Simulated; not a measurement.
# Scatterers in a linear Ag chain

Which defect blocks the current most, and in which spin?

Calculated with an electronic-structure code; DFT LDA, plane waves, PAW; relaxation of a chain's period, in the first sound run; inputs show where later runs differ.

Report form: the programs' logs are mostly left out.

### 1. The starting structure

The cell holds 1 atom: 1 Ag. Cell: a = 7.500 Å, b = 7.500 Å, c = 2.697 Å, α = 90.0°, β = 90.0°, γ = 90.0°. Vacuum lies along a and b. The structure's axis is c.

### 2. Relaxing the period

Band widths follow the bond lengths, so the chain is relaxed first. The atoms and the third cell vector are free; the box across stays fixed as vacuum. Moments are seeded so that a magnetic state can form if it lies lower. A Fermi-Dirac smearing is set since the result may be a metal. The pressure printed is a third of the stress's trace over the whole box, vacuum included; only the stress along the axis is relaxed.

input.yaml

```yaml
crystal:
  lattice:
    - [7.5, 0.0, 0.0]
    - [0.0, 7.5, 0.0]
    - [0.0, 0.0, 2.697]
  atoms:
    - { symbol: Ag, position: [0.5, 0.5, 0.0], spin: 0.5 }
magnetization:
  spin_polarized: true
kpoints:
  mp_grid: { grid: [1, 1, 30] }
scf:
  occupations: { method: fermi_dirac, width: 0.05 }
hamiltonian:
  xc: lda
relax:
  cell: { fix: [a, b, alpha, beta, gamma] }
  max_steps: 60
```

Run with:

```
dft run input.yaml --threads 4 --pin off --max-ram 8192MiB --backend cpu --events-out ev --progress --plain --runs-dir out
```

The job ended after 5.1 s (4 threads of Arm Neoverse V2, shared host; peak memory 0.37 GiB).

Relaxation path:

| step | energy less that of the first step (eV) | largest force component (eV/Å) | pressure (GPa) | volume (Å³) |
| --- | --- | --- | --- | --- |
| 1 | 0.0000 | 0.0000 | -0.70 | 151.71 |
| 2 | -0.0438 | 0.0000 | -0.41 | 146.84 |
| 3 | -0.0526 | 0.0000 | 0.11 | 141.41 |
| 4 | -0.0557 | 0.0000 | -0.08 | 143.10 |
| 5* | -0.0555 | 0.0000 | -0.08 | 143.10 |

Relaxation steps marked * repeat the geometry before them on a plane-wave basis chosen anew for their cell, so energy and pressure can jump there.

| cell as run | before | after | change |
| --- | --- | --- | --- |
| c (Å) | 2.697 | 2.544 | -5.7 % |

Final coordinates:

```xyz
1
Lattice="7.5000 0.0000 0.0000 0.0000 7.5000 0.0000 0.0000 0.0000 2.5440" Properties=species:S:1:pos:R:3
Ag    3.7500    3.7500    0.0000
```

Numbers from this step:

```yaml
energy_at_zero_smearing: -7456.1310 eV
cell_length_along_the_wire: 2.544 Å
```

The cell's length comes to 2.544 Å with no moment.

### 3. Bands of the perfect wire

This step: DFT LDA, plane waves, PAW; channels and complex bands of a perfect chain.

At the relaxed period the Bloch states of the perfect chain are found at each energy: those that move forward count the open channels, and those that decay describe how a disturbance dies away inside the wire itself. An energy step of 0.035 eV is under the 0.039 eV that the program asks for its thermal average at 300 K.

input.yaml

```yaml
crystal:
  lattice:
    - [7.5, 0.0, 0.0]
    - [0.0, 7.5, 0.0]
    - [0.0, 0.0, 2.544034677]
  atoms:
    - { symbol: Ag, position: [0.5, 0.5, 0.0] }
kpoints:
  mp_grid: { grid: [1, 1, 32] }
scf:
  occupations: { method: fermi_dirac, width: 0.05 }
hamiltonian:
  xc: lda
output:
  transmission:
    e_range: [-2, 2]
    de: 0.035
    kmesh: [1, 1]
    reduced_basis: true
    leads: [[0, 0]]
```

It took 7.6 s on 4 threads; peak memory 0.42 GiB.

This step gave:

* energy at zero smearing: -7456.1282 eV
* channels at the energy nearest the Fermi level, one spin: 1
* conductance of the lead as this run defines it: 1.0000 G₀
* band gap: 0 eV

The open channels of the lead, one spin by energy, zero at the Fermi level:

energy (eV), open channels of the lead, one spin and a bar:
```
   -2.000       3.00 ##############################
   -1.895       3.00 ##############################
   -1.790       3.00 ##############################
   -1.685       3.00 ##############################
   -1.615       1.00 ##########
   -1.510       1.00 ##########
   -1.405       0.00 
   -1.300       0.00 
   -1.195       0.00 
   -1.090       1.00 ##########
   -0.985       1.00 ##########
   -0.915       1.00 ##########
   -0.810       1.00 ##########
   -0.705       1.00 ##########
   -0.600       1.00 ##########
   -0.495       1.00 ##########
   -0.390       1.00 ##########
   -0.285       1.00 ##########
   -0.215       1.00 ##########
   -0.110       1.00 ##########
   -0.005       1.00 ##########
    0.100       1.00 ##########
    0.205       1.00 ##########
    0.310       1.00 ##########
    0.415       1.00 ##########
    0.485       1.00 ##########
    0.590       1.00 ##########
    0.695       1.00 ##########
    0.800       1.00 ##########
    0.905       1.00 ##########
    1.010       1.00 ##########
    1.115       1.00 ##########
    1.185       1.00 ##########
    1.290       1.00 ##########
    1.395       1.00 ##########
    1.500       1.00 ##########
    1.605       1.00 ##########
    1.710       1.00 ##########
    1.815       1.00 ##########
    1.885       1.00 ##########
```

The slowest values at each energy, most degenerate partners merged, listed up to 1.5 1/Å. Im kz of the slowest decaying states against energy, zero at the Fermi level:

| energy (eV) | decay 1 (Å⁻¹) | decay 2 (Å⁻¹) | decay 3 (Å⁻¹) | decay 4 (Å⁻¹) |
| --- | --- | --- | --- | --- |
| -2.000 | 0.553 | 0.624 | 0.624 | 1.40 |
| -1.790 | 0.476 | 0.750 | 0.750 | 1.38 |
| -1.615 | 0.0915 | 0.402 | 0.828 | 0.828 |
| -1.405 | 0.112 | 0.217 | 0.288 | 0.902 |
| -1.195 | 0.0798 | 0.241 | 0.284 | 0.962 |
| -0.985 | 0.322 | 0.332 | 1.01 | 1.01 |
| -0.810 | 0.362 | 0.377 | 1.05 | 1.05 |
| -0.600 | 0.392 | 0.434 | 1.09 | 1.09 |
| -0.390 | 0.415 | 0.483 | 1.12 | 1.12 |
| -0.215 | 0.430 | 0.520 | 1.15 | 1.15 |
| -0.005 | 0.444 | 0.560 | 1.17 | 1.17 |
| 0.205 | 0.454 | 0.596 | 1.16 | 1.20 |
| 0.415 | 0.461 | 0.629 | 1.14 | 1.20 |
| 0.590 | 0.464 | 0.653 | 1.12 | 1.19 |
| 0.800 | 0.465 | 0.680 | 1.09 | 1.17 |
| 1.010 | 0.462 | 0.705 | 1.06 | 1.15 |
| 1.185 | 0.458 | 0.724 | 1.04 | 1.14 |
| 1.395 | 0.449 | 0.745 | 1.01 | 1.12 |
| 1.605 | 0.437 | 0.764 | 0.981 | 1.10 |
| 1.815 | 0.422 | 0.781 | 0.951 | 1.08 |

By hand: the program gives 1.3774 × 10^14 S/m² over the cell's cross-section of 56.25 Å² = 5.625 × 10^-19 m², so one cell conducts 7.748 × 10^-5 S. Divided by G0 = 2e²/h = 7.748 × 10^-5 S this is 1.000 G0, a resistance of 12.9 kΩ.

At the computed energy nearest the Fermi level there are 1 channel a spin, and the thermal average gives 1.000 G₀.

### 4. Relaxing the junction, 14 atoms, spin none, defect SS set into the chain

This step: DFT LDA, plane waves, PAW; relaxation of a junction in a chain, ends held.

System of this step: linear Ag chain, SS set into the chain. The cell holds 14 atoms: 12 Ag and 2 S. Cell: a = 7.500 Å, b = 7.500 Å, c = 34.581 Å, α = 90.0°, β = 90.0°, γ = 90.0°. Regions: held atoms, 7 atoms (7 Ag); free atoms, 7 atoms (5 Ag and 2 S). Vacuum lies along a and b. The structure's axis is c.

7 atoms at the defect are free to relax, while 7 stay where the perfect chain has them, so that the ends still repeat as a lead.

input.yaml

```yaml
crystal:
  lattice:
    - [7.5, 0.0, 0.0]
    - [0.0, 7.5, 0.0]
    - [0.0, 0.0, 34.5814161237]
  atoms:
    - { symbol: Ag, position: [0.5, 0.5, 0.0] }
    - { symbol: Ag, position: [0.5, 0.5, 0.073566527] }
    - { symbol: Ag, position: [0.5, 0.5, 0.147133054] }
    - { symbol: Ag, position: [0.5, 0.5, 0.22069958] }
    - { symbol: Ag, position: [0.5, 0.5, 0.294266107] }
    - { symbol: Ag, position: [0.5, 0.5, 0.367832634] }
    - { symbol: Ag, position: [0.5, 0.5, 0.441399161] }
    - { symbol: Ag, position: [0.5, 0.5, 0.632167366] }
    - { symbol: Ag, position: [0.5, 0.5, 0.705733893] }
    - { symbol: Ag, position: [0.5, 0.5, 0.77930042] }
    - { symbol: Ag, position: [0.5, 0.5, 0.852866946] }
    - { symbol: Ag, position: [0.5, 0.5, 0.926433473] }
    - { symbol: S, position: [0.52, 0.5, 0.510077667] }
    - { symbol: S, position: [0.48, 0.5, 0.567912199] }
kpoints:
  mp_grid: { grid: [1, 1, 2] }
scf:
  occupations: { method: fermi_dirac, width: 0.05 }
hamiltonian:
  xc: lda
relax:
  constraints: [{ sites: [0, 1, 2, 3, 9, 10, 11] }]
  f_tol: 0.03
  max_steps: 40
```

It took 75 s on 4 threads; peak memory 2.4 GiB; 4.8 min of CPU time.

The steps of the relaxation:

| step | energy less that of the first step (eV) | largest force component (eV/Å) |
| --- | --- | --- |
| 1 | 0.0000 | 1.6720 |
| 2 | -0.3299 | 1.1863 |
| 3 | -0.7490 | 1.1637 |
| 4 | -1.0175 | 0.6112 |
| 5 | -1.0846 | 0.1808 |
| 6 | -1.0904 | 0.0390 |
| 7 | -1.0912 | 0.0294 |
| 8 | -1.0921 | 0.0122 |
| 9 | -1.0925 | 0.0073 |

Forces are held to the 2 operations that the run works with; a distortion that breaks them can't arise in this run.

The atoms that moved most (Å):

| atom | dx | dy | dz | length |
| --- | --- | --- | --- | --- |
| S14 | -0.578 | 0.000 | -0.332 | 0.666 |
| S13 | 0.574 | 0.000 | 0.313 | 0.654 |
| Ag7 | 0.042 | 0.000 | 0.418 | 0.420 |
| Ag6 | 0.158 | 0.000 | 0.285 | 0.326 |
| Ag8 | -0.051 | 0.000 | -0.282 | 0.286 |
| Ag9 | -0.159 | 0.000 | -0.150 | 0.219 |
| Ag5 | -0.023 | 0.000 | 0.145 | 0.147 |

The relaxed structure:

```cif
data_structure
_symmetry_space_group_name_H-M 'P 1'
_symmetry_Int_Tables_number 1
_cell_length_a 7.5000
_cell_length_b 7.5000
_cell_length_c 34.5814
_cell_angle_alpha 90.000
_cell_angle_beta 90.000
_cell_angle_gamma 90.000
_cell_volume 1945.20
loop_
_atom_site_label
_atom_site_type_symbol
_atom_site_fract_x
_atom_site_fract_y
_atom_site_fract_z
_atom_site_occupancy
Ag1 Ag 0.50000 0.50000 0.00000 1
Ag2 Ag 0.50000 0.50000 0.07357 1
Ag3 Ag 0.50000 0.50000 0.14713 1
Ag4 Ag 0.50000 0.50000 0.22070 1
Ag5 Ag 0.49698 0.50000 0.29846 1
Ag6 Ag 0.52113 0.50000 0.37607 1
Ag7 Ag 0.50557 0.50000 0.45350 1
Ag8 Ag 0.49326 0.50000 0.62403 1
Ag9 Ag 0.47879 0.50000 0.70140 1
Ag10 Ag 0.50000 0.50000 0.77930 1
Ag11 Ag 0.50000 0.50000 0.85287 1
Ag12 Ag 0.50000 0.50000 0.92643 1
S13 S 0.59647 0.50000 0.51914 1
S14 S 0.40293 0.50000 0.55832 1
```

Numbers from this step:

| Quantity | Value |
| --- | --- |
| energy at zero smearing | -91211.8899 eV |

The largest force component on a free atom ends at 0.007 eV/Å, under the limit of 0.03. The first S ends nearest to S at 1.99 Å and Ag at 2.37 Å.

### 5. Transmission, 14 atoms, defect SS set into the chain

This step: DFT LDA, plane waves, PAW; transmission of a junction in a chain.

The cell is now read as a scatterer between two semi-infinite leads, named by two sites one period apart. The scattering states in its self-consistent potential are matched to the leads' states at each energy. One point across is taken, as for a wire in vacuum.

input.yaml

```yaml
crystal:
  lattice:
    - [7.5, 0.0, 0.0]
    - [0.0, 7.5, 0.0]
    - [0.0, 0.0, 34.5814161237]
  atoms:
    - { symbol: Ag, position: [0.5, 0.5, 0.0] }
    - { symbol: Ag, position: [0.5, 0.5, 0.073566527] }
    - { symbol: Ag, position: [0.5, 0.5, 0.147133054] }
    - { symbol: Ag, position: [0.5, 0.5, 0.22069958] }
    - { symbol: Ag, position: [0.496981442, 0.5, 0.2984614658] }
    - { symbol: Ag, position: [0.5211286451, 0.5, 0.376067499] }
    - { symbol: Ag, position: [0.5055661341, 0.5, 0.4534959076] }
    - { symbol: Ag, position: [0.4932613306, 0.5, 0.6240267421] }
    - { symbol: Ag, position: [0.4787916206, 0.5, 0.7013993447] }
    - { symbol: Ag, position: [0.5, 0.5, 0.77930042] }
    - { symbol: Ag, position: [0.5, 0.5, 0.852866946] }
    - { symbol: Ag, position: [0.5, 0.5, 0.926433473] }
    - { symbol: S, position: [0.5964746911, 0.5, 0.5191424271] }
    - { symbol: S, position: [0.4029330019, 0.5, 0.5583215794] }
kpoints:
  mp_grid: { grid: [1, 1, 4] }
scf:
  occupations: { method: fermi_dirac, width: 0.05 }
hamiltonian:
  xc: lda
output:
  transmission:
    e_range: [-2, 2]
    de: 0.035
    kmesh: [1, 1]
    reduced_basis: true
    leads: [[11, 0]]
  dos: { projected: true, e_range: [-4, 3] }
  write_potential: true
  write_density: true
  volumetric_format: npy
  elf: true
```

Elapsed: 72 s, on 4 threads; peak memory 3.1 GiB; 4.4 min of CPU time.

This step gave:

| Quantity | Value |
| --- | --- |
| energy at zero smearing | -91211.8765 eV |
| transmission at the energy nearest the Fermi level, one spin | 0.4664 |
| step of the lead's Hamiltonian | 22.5 meV |
| conductance of the junction | 0.4633 G₀ |

The transmission, one spin by energy, zero at the Fermi level:

| energy (eV) | transmission, one spin |
| --- | --- |
| -2.000 | 0.368 |
| -1.790 | 0.0142 |
| -1.615 | 2.1e-4 |
| -1.405 | 0 |
| -1.195 | 0 |
| -0.985 | 0.299 |
| -0.810 | 0.974 |
| -0.600 | 0.812 |
| -0.390 | 0.648 |
| -0.215 | 0.574 |
| -0.005 | 0.466 |
| 0.205 | 0.349 |
| 0.415 | 0.256 |
| 0.590 | 0.203 |
| 0.800 | 0.162 |
| 1.010 | 0.137 |
| 1.185 | 0.123 |
| 1.395 | 0.110 |
| 1.605 | 0.0999 |
| 1.815 | 0.0899 |

The open channels of the lead, one spin by energy, zero at the Fermi level:

| energy (eV) | open channels of the lead, one spin |
| --- | --- |
| -2.000 | 3 |
| -1.895 | 3 |
| -1.790 | 3 |
| -1.685 | 3 |
| -1.615 | 1 |
| -1.510 | 1 |
| -1.405 | 0 |
| -1.300 | 0 |
| -1.195 | 0 |
| -1.090 | 1 |
| -0.985 | 1 |
| -0.915 | 1 |
| -0.810 | 1 |
| -0.705 | 1 |
| -0.600 | 1 |
| -0.495 | 1 |
| -0.390 | 1 |
| -0.285 | 1 |
| -0.215 | 1 |
| -0.110 | 1 |
| -0.005 | 1 |
| 0.100 | 1 |
| 0.205 | 1 |
| 0.310 | 1 |
| 0.415 | 1 |
| 0.485 | 1 |
| 0.590 | 1 |
| 0.695 | 1 |
| 0.800 | 1 |
| 0.905 | 1 |
| 1.010 | 1 |
| 1.115 | 1 |
| 1.185 | 1 |
| 1.290 | 1 |
| 1.395 | 1 |
| 1.500 | 1 |
| 1.605 | 1 |
| 1.710 | 1 |
| 1.815 | 1 |
| 1.885 | 1 |

Projected DOS an atom over height of the atomic layer and energy from the Fermi level. Layers: Ag Ag Ag Ag Ag Ag Ag S S Ag Ag Ag Ag Ag (hydrogen named only where alone); broadened by a Gaussian of 0.15 eV, since few k-points sample the long cell.

Ten even steps from '0' (0.0 states/eV) to '9' (12.6 states/eV), each cell a mean:
```
00000000000000
00000000000000
00000000000000
00000000000000
00000000000000
00000001100000
00000001100000
00000000000000
00000000000000
00000100000000
00000000000000
00000000000000
11110000000112
11222100001221
22222510015222
55564910019364
66667420025756
33324160162424
11112270071211
11122130031211
22211120021222
11100021120011
```
Columns: height of the atomic layer (Å) from 0 to 32.0 (not evenly spaced); rows upwards: energy from the Fermi level (eV) from -3.98 to 1.47.

Valence density in the ca plane at fractional y = 0.500, with atoms of Ag and S within 0.2 Å of it. It is the smooth field of the valence electrons, not physical close to the nuclei.

Values in e/Å³, 11 rows by 16 columns, each cell a mean:
```
 0  0  0  0  0  0  0  0  0  0  0  0  0  0  0  0
 0  0  0  0  0  0  0  0  0  0  0  0  0  0  0  0
 0  0  0  0  0  0  0  0  0  0  0  0  0  0  0  0
 0  0  0  0  0  0  0  0  1  1  0  0  0  0  0  0
 0  5  1  2  8  0  4  4  1  1  0  0  4  2  0  3
 1 14  3  3 11  1  8  8  1  1  1  1 10  6  1 14
 0  3  1  0  1  0  1  1  0  0  1  1  2  2  0  5
 0  0  0  0  0  0  0  0  0  0  1  0  0  0  0  0
 0  0  0  0  0  0  0  0  0  0  0  0  0  0  0  0
 0  0  0  0  0  0  0  0  0  0  0  0  0  0  0  0
 0  0  0  0  0  0  0  0  0  0  0  0  0  0  0  0
```
Columns run along c (16.0 Å, from fractional 0.25 to 0.72 of the cell), rows up along a (7.5 Å). Atoms in or near the plane, at fractional coordinates: Ag at (0.30, 0.50), Ag at (0.38, 0.52), Ag at (0.45, 0.51), Ag at (0.62, 0.49), Ag at (0.70, 0.48), S at (0.52, 0.60), S at (0.56, 0.40).

ELF in the ca plane at fractional y = 0.500, with atoms of Ag and S within 0.2 Å of it. It is the smooth field of the valence electrons, not physical close to the nuclei.

Values, 11 rows by 16 columns, each cell a mean:
```
0.01 0.03 0.02 0.03 0.07 0.03 0.01 0.00 0.01 0.05 0.02 0.00 0.00 0.01 0.02 0.07
0.04 0.06 0.05 0.08 0.11 0.06 0.04 0.01 0.12 0.45 0.18 0.00 0.02 0.03 0.06 0.10
0.10 0.13 0.11 0.14 0.17 0.12 0.12 0.08 0.41 0.86 0.42 0.02 0.09 0.09 0.12 0.17
0.16 0.21 0.17 0.20 0.27 0.17 0.22 0.21 0.61 0.78 0.46 0.08 0.20 0.16 0.18 0.21
0.21 0.51 0.27 0.33 0.59 0.22 0.44 0.42 0.63 0.33 0.53 0.27 0.44 0.35 0.22 0.44
0.25 0.72 0.35 0.37 0.66 0.23 0.56 0.55 0.54 0.70 0.64 0.55 0.62 0.50 0.28 0.72
0.19 0.43 0.24 0.23 0.33 0.19 0.31 0.33 0.20 0.53 0.30 0.61 0.38 0.33 0.23 0.50
0.15 0.18 0.15 0.17 0.20 0.16 0.14 0.16 0.04 0.57 0.88 0.51 0.17 0.18 0.17 0.23
0.09 0.11 0.09 0.11 0.15 0.09 0.07 0.06 0.01 0.46 0.77 0.25 0.06 0.09 0.11 0.16
0.03 0.05 0.03 0.05 0.08 0.04 0.02 0.01 0.00 0.15 0.28 0.05 0.01 0.03 0.05 0.10
0.01 0.02 0.01 0.02 0.07 0.02 0.01 0.00 0.00 0.01 0.02 0.00 0.00 0.01 0.02 0.07
```
Columns run along c (16.0 Å, from fractional 0.25 to 0.72 of the cell), rows up along a (7.5 Å). Atoms in or near the plane, at fractional coordinates: Ag at (0.30, 0.50), Ag at (0.38, 0.52), Ag at (0.45, 0.51), Ag at (0.62, 0.49), Ag at (0.70, 0.48), S at (0.52, 0.60), S at (0.56, 0.40).

Electrostatic potential energy in the ca plane at fractional y = 0.500, with atoms of Ag and S within 0.2 Å of it. With pseudopotentials it is smooth inside the atoms' cores, unlike the true potential.

Ten even steps from '0' (-42 eV) to '9' (3 eV), each cell a mean:
```
99999999999999999999999999999999999999999999
99999999999999999999999999999999999999999999
99999999999999999999999999999999999999999999
99999999999999999999999999999999999999999999
99999999999999999999999999999999999999999999
99999999999999999999999865689999999999999999
99988899998778999988898510168999998889999999
99865689974335898644577202038999986568999767
88521258851002687310257301037899852125887422
87300037841001686100047631255468720003785100
87300047862013787200158887630016730003784100
98632368986457898533479998711104752236886311
99876789999889999877899999720005887678998655
99999999999999999999999999863257999999999988
99999999999999999999999999998889999999999999
99999999999999999999999999999999999999999999
99999999999999999999999999999999999999999999
99999999999999999999999999999999999999999999
99999999999999999999999999999999999999999999
99999999999999999999999999999999999999999999
```
Columns run along c (16.0 Å, from fractional 0.25 to 0.72 of the cell; values clipped at the 3rd and 97th percentile), rows up along a (7.5 Å). Atoms in or near the plane, at fractional coordinates: Ag at (0.30, 0.50), Ag at (0.38, 0.52), Ag at (0.45, 0.51), Ag at (0.62, 0.49), Ag at (0.70, 0.48), S at (0.52, 0.60), S at (0.56, 0.40).

By hand: the program gives 6.3819 × 10^13 S/m² over the cell's cross-section of 56.25 Å² = 5.625 × 10^-19 m², so one cell conducts 3.590 × 10^-5 S. Divided by G0 = 2e²/h = 7.748 × 10^-5 S this is 0.463 G0, a resistance of 27.9 kΩ.

The conductance is 0.463 G₀, with 1 channel a spin open in the lead. The lead's Hamiltonian steps by 22.5 meV, which the program lets pass, though it counts in the error estimate. The largest term of the program's error estimate is 6 %.

(Continued in part 2 of 3.)

[Logs are printed without paths, hosts, clocks, repeated set-up lines and the standing remarks that a program may print on its own settings, such as how far it seeks lower states.]

[Hosts, paths, dates, database ids (printed as entryN), source tags and the programs' standing remarks are cut or masked in the printed files.]
